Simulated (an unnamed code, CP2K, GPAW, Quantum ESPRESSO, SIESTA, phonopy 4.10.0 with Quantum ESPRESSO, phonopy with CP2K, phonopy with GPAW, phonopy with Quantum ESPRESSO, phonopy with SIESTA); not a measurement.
**AgGeCl3 (Pm-3m): zone-centre modes from displaced atoms**

Aim: the zone-centre modes of AgGeCl3 (Pm-3m) from the forces on displaced atoms, in more than one program.

Method: DFT LDA, scalar-relativistic, plane waves, JTH PAW pseudopotentials (first level), in Quantum ESPRESSO 7.5.

The structure was built from a prototype and need not be the compound's stable phase.

### 1. The starting structure

The structure is cubic, space group Pm-3m (No. 221). The conventional cell has a = 5.312 Å, b = 5.312 Å, c = 5.312 Å, α = 90.00°, β = 90.00°, γ = 90.00°. Nearest to Ag lie 12 Cl at 3.76 Å. Nearest to Ge lie 6 Cl at 2.66 Å. Nearest to Cl lie 2 Ge at 2.66 Å. Farther neighbours and most contacts between anions are not listed.

### 2. A probe with smearing

A cheap run with smearing and empty bands tells whether the crystal has a gap, which sets the smearing width and the k meshes later on.

This step: DFT LDA, scalar-relativistic, plane waves, PAW; PAW set soft_1 (unnamed code).

Input file input.yaml:

```yaml
crystal:
  lattice:
    - [5.3116, 0.0, 0.0]
    - [0.0, 5.3116, 0.0]
    - [0.0, 0.0, 5.3116]
  atoms:
    - { symbol: Ag, position: [0.0, 0.0, 0.0] }
    - { symbol: Ge, position: [0.5, 0.5, 0.5] }
    - { symbol: Cl, position: [0.5, 0.5, 0.0] }
    - { symbol: Cl, position: [0.5, 0.0, 0.5] }
    - { symbol: Cl, position: [0.0, 0.5, 0.5] }
kpoints:
  mp_grid: { grid: [4, 4, 4] }
hamiltonian:
  xc: lda
  pseudopotentials: { kind: paw, paw: { folder: soft_1 }, xc_functional: pbe }
scf:
  occupations: { method: gaussian, width: 0.1 }
output:
  forces: true
  stress: true
  eigenvalues: true
```

Launch:

```console
$ dft run input.yaml --threads 4 --pin off --max-ram 9216MiB --backend cpu --events-out ev --progress --plain --runs-dir out
```

Numbers of over 12 decimals in the logs are rounded to 6 here.

The program printed:

```text
Engine: dft, aarch64-unknown-linux-gnu
Pseudopotentials: kind: paw
Pseudopotential: Ag, paw, valence charge 19, recommended cutoff 420 eV (normal), soft_1/Ag.paw
Pseudopotential: Ge, paw, valence charge 14, recommended cutoff 420 eV (normal), soft_1/Ge.paw
Pseudopotential: Cl, paw, valence charge 7, recommended cutoff 420 eV (normal), soft_1/Cl.paw
Functional definition: SPW92
  exchange = slater_x
  correlation = pw_c
Crystal: 5 atoms, lattice volume = 149.857 Å³
Basis set: ecut = 420 eV, 2945 PW (Γ)
Bands: 33, of which v1, the nominal top of the filled ones, is band 27 counted from 1 (26 counted from 0)
Symmetry: 48 space group operations
Space group: Pm-3m (ITA 221), of the structure as read, at distance tolerance 5.3e-5 Å
k-points: 10 of 64
Non-local potential: Ag, projectors of the file, l = 0: 3, l = 1: 2, l = 2: 2, l = 3: 1
Non-local potential: Ge, projectors of the file, l = 0: 2, l = 1: 2, l = 2: 3, l = 3: 1
[...]
--- Forces (eV/Å), atoms counted from 1 ---
  atom   1  Ag    -0.00000000     0.00000000    -0.00000000
  atom   2  Ge     0.00000000     0.00000000     0.00000000
  atom   3  Cl    -0.00000000     0.00000000    -0.00000000
  atom   4  Cl    -0.00000000     0.00000000     0.00000000
  atom   5  Cl     0.00000000     0.00000000     0.00000000
  max |Σ_I F_I| component: 2.00e-29 eV/Å
--- Stress (GPa, compression-positive) ---
       -5.156209       0.000000       0.000000
        0.000000      -5.156209       0.000000
        0.000000       0.000000      -5.156209
  P = ⅓ Tr σ = -5.1562 GPa (-51.562 kbar)
--- Band table (eV; the first three rows and the last of 10) ---
  k-point 0: bands = [... 23 lower, 1.0105, 1.0234, 1.0234, 1.0234, 2.9151, 9.1752, 9.1752, 9.1752, ... 1 higher]
  k-point 1: bands = [... 23 lower, 0.9876, 1.0202, 1.0868, 1.0868, 3.5152, 7.4265, 7.9551, 8.8113, ... 1 higher]
  k-point 2: bands = [... 23 lower, 1.0290, 1.1547, 1.1547, 1.8033, 4.0896, 5.7409, 6.8762, 8.7223, ... 1 higher]
  k-point 9: bands = [... 23 lower, 1.5529, 1.5529, 1.5529, 3.3905, 3.7716, 4.7472, 4.7472, 4.7472, ... 1 higher]
[key lines of the parts left out:]
SCF converged after 9 iterations
Free energy (F): -14806.680723 eV
Fermi energy:    3.222798 eV
```

Run time: 1 s. Hardware: 4 threads of Arm Neoverse V2, shared host; peak memory 0.43 GiB.

Worked out from the results:

* pressure: -5.156 GPa
* volume per atom: 29.97 Å³
* gap on the k-mesh: 0 eV

No gap opens on this mesh, so smearing is kept; the start stands at -5.2 GPa.

### 3. The level's own cell, Quantum ESPRESSO LDA

A level has its own equilibrium cell, which is sought here; levels that aren't relaxed below take the first one's cell. Plane waves with JTH PAW potentials: the basis doesn't move with the atoms and converges with the cutoff.

This step: DFT LDA, scalar-relativistic, plane waves, JTH PAW pseudopotentials (Quantum ESPRESSO 7.5).

Input file relax.py:

```python
import os
import numpy as np
from ase.io import read, write
from ase.calculators.espresso import Espresso, EspressoProfile
from ase.constraints import FixSymmetry
from ase.optimize import BFGS
from ase.filters import FrechetCellFilter

def calculator(label):
    return Espresso(profile=EspressoProfile(command='mpirun -n 4 pw.x -nk 4', pseudo_dir=os.path.abspath('pseudo')), directory=label,
                    pseudopotentials={'Ag': 'Ag.upf', 'Ge': 'Ge.upf', 'Cl': 'Cl.upf'}, kpts=(8, 8, 8),
                    input_data=dict(ecutwfc=68.0, ecutrho=340.0, occupations='smearing', smearing='fd', degauss=0.00735, conv_thr=1e-10,
                                    mixing_beta=0.7, electron_maxstep=200, tprnfor=True, tstress=True, disk_io='none'))

atoms = read('POSCAR')
atoms.set_constraint(FixSymmetry(atoms, symprec=1e-3))
atoms.calc = calculator('relax')
opt = BFGS(FrechetCellFilter(atoms), trajectory='relax.traj')
if not opt.run(fmax=0.002, steps=80):
    raise RuntimeError('relaxation not converged')
print('cell', atoms.cell.cellpar().round(4), 'volume per atom', round(atoms.get_volume() / len(atoms), 4))
```

Input file POSCAR:

```
Ag Ge Cl
 1.0000000000000000
     5.3116000000000003    0.0000000000000000    0.0000000000000000
     0.0000000000000000    5.3116000000000003    0.0000000000000000
     0.0000000000000000    0.0000000000000000    5.3116000000000003
 Ag  Ge  Cl 
   1   1   3
Direct
  0.0000000000000000  0.0000000000000000  0.0000000000000000
  0.5000000000000000  0.5000000000000000  0.5000000000000000
  0.5000000000000000  0.5000000000000000  0.0000000000000000
  0.5000000000000000  0.0000000000000000  0.5000000000000000
  0.0000000000000000  0.5000000000000000  0.5000000000000000
```

Launch:

```console
$ python relax.py
```

The program printed:

```text
[clock times left out]
Step          Energy          fmax
BFGS:    0   -12044.718605        0.996359
BFGS:    1   -12044.760369        0.969906
BFGS:    2   -12045.210421        0.521999
BFGS:    3   -12045.352783        0.062091
BFGS:    4   -12045.354985        0.009239
BFGS:    5   -12045.354952        0.000043
cell [ 4.9074  4.9074  4.9074 90.     90.     90.    ] volume per atom 23.6368
```

Step by step:

```
step  energy less that of the first step (eV)  volume (Å³)
   1                                   0.0000       149.86
   2                                  -0.0418       148.58
   3                                  -0.4918       131.78
   4                                  -0.6342       116.88
   5                                  -0.6364       118.38
   6                                  -0.6363       118.18
```

```
conventional cell, symmetrised  before  after   change
                         a (Å)   5.312  4.907   -7.6 %
                         b (Å)   5.312  4.907   -7.6 %
                         c (Å)   5.312  4.907   -7.6 %
              volume (Å³/atom)   29.97  23.64  -21.1 %
```

The relaxed structure:

```
CELL_PARAMETERS angstrom
4.90742 0.00000 0.00000
0.00000 4.90742 0.00000
0.00000 0.00000 4.90742
ATOMIC_POSITIONS crystal
Ag 0.00000 0.00000 0.00000
Ge 0.50000 0.50000 0.50000
Cl 0.50000 0.50000 0.00000
Cl 0.50000 0.00000 0.50000
Cl 0.00000 0.50000 0.50000
```

Numbers from this step:

```
volume per atom : 23.64 Å³
```

The cutoff is raised for this step, since the stress converges more slowly than the forces and a low one would shrink the cell.

### 4. Forces on displaced atoms, Quantum ESPRESSO LDA (own cell)

At the zone centre all cells move alike, so single atoms of the unit cell are moved, by 0.01 Å along the few directions that symmetry leaves unlike.

Input file forces.py:

```python
import os
import numpy as np
from ase.io import read, write
from ase.calculators.espresso import Espresso, EspressoProfile
from glob import glob

def calculator(label):
    return Espresso(profile=EspressoProfile(command='mpirun -n 4 pw.x -nk 4', pseudo_dir=os.path.abspath('pseudo')), directory=label,
                    pseudopotentials={'Ag': 'Ag.upf', 'Ge': 'Ge.upf', 'Cl': 'Cl.upf'}, kpts=(8, 8, 8),
                    input_data=dict(ecutwfc=50.0, ecutrho=250.0, occupations='smearing', smearing='fd', degauss=0.00735, conv_thr=1e-10,
                                    mixing_beta=0.7, electron_maxstep=200, tprnfor=True, tstress=False, disk_io='none'))

forces = []
for name in sorted(glob('POSCAR-*')):
    atoms = read(name, format='vasp')
    atoms.calc = calculator(name.replace('POSCAR', 'disp'))
    forces.append(atoms.get_forces())
    print(name, 'energy', round(atoms.get_potential_energy(), 6), 'eV  largest force', round(float(abs(forces[-1]).max()), 5), 'eV/A', flush=True)
np.save('forces.npy', np.array(forces))
```

Input file POSCAR:

```
Ag Ge Cl
 1.0000000000000000
     4.9074174000000008    0.0000000000000000    0.0000000000000000
     0.0000000000000000    4.9074174000000008    0.0000000000000000
     0.0000000000000000    0.0000000000000000    4.9074174000000008
 Ag  Ge  Cl 
   1   1   3
Direct
  0.0000000000000000  0.0000000000000000  0.0000000000000000
  0.5000000000000000  0.5000000000000000  0.5000000000000000
  0.5000000000000000  0.5000000000000000  0.0000000000000000
  0.5000000000000000  0.0000000000000000  0.5000000000000000
  0.0000000000000000  0.5000000000000000  0.5000000000000000
```

Input file displace.py:

```python
import phonopy
from phonopy.interface.calculator import read_crystal_structure, write_supercells_with_displacements

cell, info = read_crystal_structure('POSCAR', interface_mode='vasp')
ph = phonopy.Phonopy(cell, supercell_matrix=[1, 1, 1], primitive_matrix='P')
ph.generate_displacements(distance=0.01)
write_supercells_with_displacements('vasp', ph.supercell, ph.supercells_with_displacements)
ph.save('phonopy_disp.yaml')
print(len(ph.supercells_with_displacements), 'displaced supercells of', len(ph.supercell), 'atoms')
```

Launch:

```console
$ python displace.py
$ python forces.py
```

The program printed:

```text
POSCAR-001 energy -12045.347299 eV  largest force 0.01226 eV/A
POSCAR-002 energy -12045.347148 eV  largest force 0.01778 eV/A
POSCAR-003 energy -12045.347144 eV  largest force 0.02555 eV/A
```

The largest force components lie between 0.012 and 0.026 eV/Å. The forces are taken at 50 Ry, well under the cutoff of the relaxation, so they carry a larger basis error.

### 5. From forces to phonons, Quantum ESPRESSO LDA (own cell)

Forces over shifts give the constants, symmetry fills in the rest, and the drift of the forces is removed so that the acoustic modes vanish at Γ.

Input file phonons.py:

```python
import numpy as np
import phonopy

ph = phonopy.load('phonopy_disp.yaml', produce_fc=False, is_nac=False)
f = np.load('forces.npy')
ph.forces = f - f.mean(axis=1, keepdims=True)
ph.produce_force_constants()
ph.symmetrize_force_constants()
ph.run_qpoints([[0, 0, 0]])
print('THz', np.round(ph.qpoints.frequencies[0], 3))
ph.set_irreps([0, 0, 0], degeneracy_tolerance=0.05)
ph.show_irreps()
```

Launch:

```console
$ python phonons.py
```

The program printed:

```text
THz [-2.403 -2.403 -2.403 -1.135 -1.135 -1.135 -0.    -0.     0.     2.465
  2.465  2.465  5.555  5.555  5.555]

-------------------------------
  Irreducible representations
-------------------------------
q-point: [0. 0. 0.]
Point group: m-3m
Point group at q-point: m-3m

Original rotation matrices:

     1         2         3         4         5         6
 --------  --------  --------  --------  --------  --------
  1  0  0  -1  0  0   0 -1  0   0  1  0  -1  0  0   1  0  0
  0  1  0   0 -1  0   1  0  0  -1  0  0   0 -1  0   0  1  0
  0  0  1   0  0 -1   0  0  1   0  0 -1   0  0  1   0  0 -1

     7         8         9        10        11        12
 --------  --------  --------  --------  --------  --------
  0  1  0   0 -1  0   1  0  0  -1  0  0   0 -1  0   0  1  0
 -1  0  0   1  0  0   0 -1  0   0  1  0  -1  0  0   1  0  0
  0  0  1   0  0 -1   0  0 -1   0  0  1   0  0 -1   0  0  1

    13        14        15        16        17        18
 --------  --------  --------  --------  --------  --------
 -1  0  0   1  0  0   0  1  0   0 -1  0   0  0  1   0  0 -1
  0  1  0   0 -1  0   1  0  0  -1  0  0   1  0  0  -1  0  0
  0  0 -1   0  0  1   0  0 -1   0  0  1   0  1  0   0 -1  0

    19        20        21        22        23        24
 --------  --------  --------  --------  --------  --------
  0  0  1   0  0 -1   0  0  1   0  0 -1   0  0  1   0  0 -1
  0 -1  0   0  1  0  -1  0  0   1  0  0   0  1  0   0 -1  0
  1  0  0  -1  0  0   0 -1  0   0  1  0  -1  0  0   1  0  0

    25        26        27        28        29        30
 --------  --------  --------  --------  --------  --------
  0  0 -1   0  0  1   0  0 -1   0  0  1   0  0 -1   0  0  1
  1  0  0  -1  0  0   0 -1  0   0  1  0  -1  0  0   1  0  0
  0 -1  0   0  1  0  -1  0  0   1  0  0   0  1  0   0 -1  0

    31        32        33        34        35        36
 --------  --------  --------  --------  --------  --------
  0  0 -1   0  0  1   0  1  0   0 -1  0   1  0  0  -1  0  0
[...]
37        38        39        40        41        42
 --------  --------  --------  --------  --------  --------
[...]
43        44        45        46        47        48
 --------  --------  --------  --------  --------  --------
[...]
Transformation matrix:

 1.000  0.000  0.000
 0.000  1.000  0.000
 0.000  0.000  1.000

Rotation matrices after transformation matrix:

     E         i        C4        S4       C4^2       sgh
 --------  --------  --------  --------  --------  --------
[...]
C4        S4       C4^2       sgh       C2        sgd
 --------  --------  --------  --------  --------  --------
[...]
C4^2       sgh       C2        sgd       C3        S6
 --------  --------  --------  --------  --------  --------
[...]
C2        sgd       C3        S6        C4        S4
 --------  --------  --------  --------  --------  --------
[...]
C3        S6        C2        sgd       C3        S6
 --------  --------  --------  --------  --------  --------
[...]
C4        S4        C3        S6        C4        S4
 --------  --------  --------  --------  --------  --------
[...]
0  1  0   0 -1  0   0  0  1   0  0 -1   0  0  1   0  0 -1
  1  0  0  -1  0  0   1  0  0  -1  0  0   0 -1  0   0  1  0

    C3        S6        C2        sgd       C3        S6
 --------  --------  --------  --------  --------  --------
  0 -1  0   0  1  0  -1  0  0   1  0  0   0 -1  0   0  1  0
  0  0  1   0  0 -1   0  0  1   0  0 -1   0  0 -1   0  0  1
 -1  0  0   1  0  0   0  1  0   0 -1  0   1  0  0  -1  0  0

    C2        sgd       C3        S6        C4        S4
 --------  --------  --------  --------  --------  --------
 -1  0  0   1  0  0   0  1  0   0 -1  0   1  0  0  -1  0  0
  0  0 -1   0  0  1   0  0 -1   0  0  1   0  0 -1   0  0  1
  0 -1  0   0  1  0  -1  0  0   1  0  0   0  1  0   0 -1  0

Character table:

  1 (  -2.403): T1u
    ( 3,   0.0) ( 3, 180.0) ( 1,   0.0) ( 1, 180.0) ( 1, 180.0) ( 1,   0.0)
    ( 1,   0.0) ( 1, 180.0) ( 1, 180.0) ( 1,   0.0) ( 1, 180.0) ( 1,   0.0)
    ( 1, 180.0) ( 1,   0.0) ( 1, 180.0) ( 1,   0.0) ( 0,   0.0) ( 0,   0.0)
    ( 1, 180.0) ( 1,   0.0) ( 0,   0.0) ( 0,   0.0) ( 1,   0.0) ( 1, 180.0)
    ( 0,   0.0) ( 0,   0.0) ( 1, 180.0) ( 1,   0.0) ( 0,   0.0) ( 0,   0.0)
    ( 1,   0.0) ( 1, 180.0) ( 0,   0.0) ( 0,   0.0) ( 1,   0.0) ( 1, 180.0)
    ( 0,   0.0) ( 0,   0.0) ( 1, 180.0) ( 1,   0.0) ( 0,   0.0) ( 0,   0.0)
    ( 1, 180.0) ( 1,   0.0) ( 0,   0.0) ( 0,   0.0) ( 1,   0.0) ( 1, 180.0)

  4 (  -1.135): T2u
    ( 3,   0.0) ( 3, 180.0) ( 1, 180.0) ( 1,   0.0) ( 1, 180.0) ( 1,   0.0)
    ( 1, 180.0) ( 1,   0.0) ( 1, 180.0) ( 1,   0.0) ( 1,   0.0) ( 1, 180.0)
    ( 1, 180.0) ( 1,   0.0) ( 1,   0.0) ( 1, 180.0) ( 0,   0.0) ( 0,   0.0)
    ( 1,   0.0) ( 1, 180.0) ( 0,   0.0) ( 0,   0.0) ( 1, 180.0) ( 1,   0.0)
    ( 0,   0.0) ( 0,   0.0) ( 1,   0.0) ( 1, 180.0) ( 0,   0.0) ( 0,   0.0)
    ( 1, 180.0) ( 1,   0.0) ( 0,   0.0) ( 0,   0.0) ( 1, 180.0) ( 1,   0.0)
    ( 0,   0.0) ( 0,   0.0) ( 1,   0.0) ( 1, 180.0) ( 0,   0.0) ( 0,   0.0)
    ( 1,   0.0) ( 1, 180.0) ( 0,   0.0) ( 0,   0.0) ( 1, 180.0) ( 1,   0.0)

  7 (  -0.000): T1u
[...]
10 (   2.465): T1u
[...]
13 (   5.555): T1u
    ( 3,   0.0) ( 3, 180.0) ( 1,   0.0) ( 1, 180.0) ( 1, 180.0) ( 1,   0.0)
    ( 1,   0.0) ( 1, 180.0) ( 1, 180.0) ( 1,   0.0) ( 1, 180.0) ( 1,   0.0)
    ( 1, 180.0) ( 1,   0.0) ( 1, 180.0) ( 1,   0.0) ( 0,   0.0) ( 0,   0.0)
    ( 1, 180.0) ( 1,   0.0) ( 0,   0.0) ( 0,   0.0) ( 1,   0.0) ( 1, 180.0)
    ( 0,   0.0) ( 0,   0.0) ( 1, 180.0) ( 1,   0.0) ( 0,   0.0) ( 0,   0.0)
    ( 1,   0.0) ( 1, 180.0) ( 0,   0.0) ( 0,   0.0) ( 1,   0.0) ( 1, 180.0)
    ( 0,   0.0) ( 0,   0.0) ( 1, 180.0) ( 1,   0.0) ( 0,   0.0) ( 0,   0.0)
    ( 1, 180.0) ( 1,   0.0) ( 0,   0.0) ( 0,   0.0) ( 1,   0.0) ( 1, 180.0)
```

Numbers from this step:

| Item | Value |
| --- | --- |
| highest optical zone-centre mode (no LO-TO term) | 185.3 cm⁻¹ |
| lowest optical zone-centre mode | -80.15 cm⁻¹ |

No LO-TO term; unit eigenvectors of the mass-weighted matrix. Modes at Γ, with each element's share of the kinetic energy (negative means imaginary):

```
mode  frequency (cm⁻¹)  symmetry  Ag %  Ge %  Cl %
   1             -80.2       T1u    56     2    42
   2             -80.2       T1u    56     2    42
   3             -80.2       T1u    56     2    42
   4             -37.9       T2u     0     0   100
   5             -37.9       T2u     0     0   100
   6             -37.9       T2u     0     0   100
   7               0.0       T1u    38    25    37
   8               0.0       T1u    38    25    37
   9               0.0       T1u    38    25    37
  10              82.2       T1u     7    66    27
  11              82.2       T1u     7    66    27
  12              82.2       T1u     7    66    27
  13             185.3       T1u     0     7    93
  14             185.3       T1u     0     7    93
  15             185.3       T1u     0     7    93
```

Displacements in mode 1 (-80.2 cm⁻¹), the largest set to 1:
```
Ag1  0.00  0.52  1.00
Ge2  0.00 -0.12 -0.23
Cl3  0.00 -0.52 -0.56
Cl4  0.00 -0.29 -1.00
Cl5  0.00 -0.52 -1.00
```

Displacements in mode 5 (-37.9 cm⁻¹), the largest set to 1:
```
Ag1  0.00  0.00  0.00
Ge2  0.00  0.00  0.00
Cl3  0.19  1.00  0.00
Cl4 -0.19  0.00  0.89
Cl5  0.00 -1.00 -0.89
```

The lowest optical mode at Γ is imaginary, 80i cm⁻¹.

### 6. Relaxing the cell, GPAW LDA

A level has its own equilibrium cell, which is sought here; levels that aren't relaxed below take the first one's cell. Plane waves don't move with the atoms and converge with the cutoff; the PAW setups add fixed atomic parts.

This step: DFT LDA, scalar-relativistic, plane waves, GPAW PAW setups (GPAW 26.7.0).

Input file relax.py:

```python
import os
import numpy as np
from ase.io import read, write
from gpaw import GPAW, PW, FermiDirac
from ase.constraints import FixSymmetry
from ase.optimize import BFGS
from ase.filters import FrechetCellFilter

def calculator(label):
    return GPAW(mode=PW(650), xc='LDA', kpts={'size': (8, 8, 8), 'gamma': True}, occupations=FermiDirac(0.1),
                convergence={'forces': 1e-4, 'density': 1e-7}, maxiter=200, txt=label + '.txt')

atoms = read('POSCAR')
atoms.set_constraint(FixSymmetry(atoms, symprec=1e-3))
atoms.calc = calculator('relax')
opt = BFGS(FrechetCellFilter(atoms), trajectory='relax.traj')
if not opt.run(fmax=0.002, steps=80):
    raise RuntimeError('relaxation not converged')
print('cell', atoms.cell.cellpar().round(4), 'volume per atom', round(atoms.get_volume() / len(atoms), 4))
```

POSCAR is that of step 4.

Launch:

```console
$ mpirun -n 4 gpaw python relax.py
```

The program printed:

```text
[clock times left out]
Step          Energy          fmax
BFGS:    0      -17.238266        0.022902
BFGS:    1      -17.238274        0.021824
BFGS:    2      -17.238293        0.000176
cell [ 4.9006  4.9006  4.9006 90.     90.     90.    ] volume per atom 23.5384
cell [ 4.9006  4.9006  4.9006 90.     90.     90.    ] volume per atom 23.5384
cell [ 4.9006  4.9006  4.9006 90.     90.     90.    ] volume per atom 23.5384
cell [ 4.9006  4.9006  4.9006 90.     90.     90.    ] volume per atom 23.5384
```

The steps of the relaxation:

```
step  energy less that of the first step (eV)  volume (Å³)
   1                                   0.0000       118.18
   2                                   0.0000       118.16
   3                                   0.0000       117.69
```

```
conventional cell, symmetrised  before  after  change
                         a (Å)   4.907  4.901  -0.1 %
                         b (Å)   4.907  4.901  -0.1 %
                         c (Å)   4.907  4.901  -0.1 %
              volume (Å³/atom)   23.64  23.54  -0.4 %
```

Final coordinates:

```cif
data_structure
_symmetry_space_group_name_H-M 'P 1'
_symmetry_Int_Tables_number 1
_cell_length_a 4.9006
_cell_length_b 4.9006
_cell_length_c 4.9006
_cell_angle_alpha 90.000
_cell_angle_beta 90.000
_cell_angle_gamma 90.000
_cell_volume 117.69
loop_
_atom_site_label
_atom_site_type_symbol
_atom_site_fract_x
_atom_site_fract_y
_atom_site_fract_z
_atom_site_occupancy
Ag1 Ag 0.00000 0.00000 0.00000 1
Ge2 Ge 0.50000 0.50000 0.50000 1
Cl3 Cl 0.50000 0.50000 0.00000 1
Cl4 Cl 0.50000 0.00000 0.50000 1
Cl5 Cl 0.00000 0.50000 0.50000 1
```

Worked out from the results:

```yaml
volume_per_atom: 23.54 Å³
```

Its volume is 0.4 % below that of the first level. The cutoff is raised for this step, since the stress converges more slowly than the forces and a low one would shrink the cell.

(Part 1 of 3 ends here.)

[Host names and launcher messages were left out of these logs when they were recorded.]

[Logs are printed without paths, hosts, clocks, repeated set-up lines and the standing remarks that a program may print on its own settings, such as how far it seeks lower states.]

[Hosts, paths, dates, database ids (printed as entryN), source tags and the programs' standing remarks are cut or masked in the printed files.]
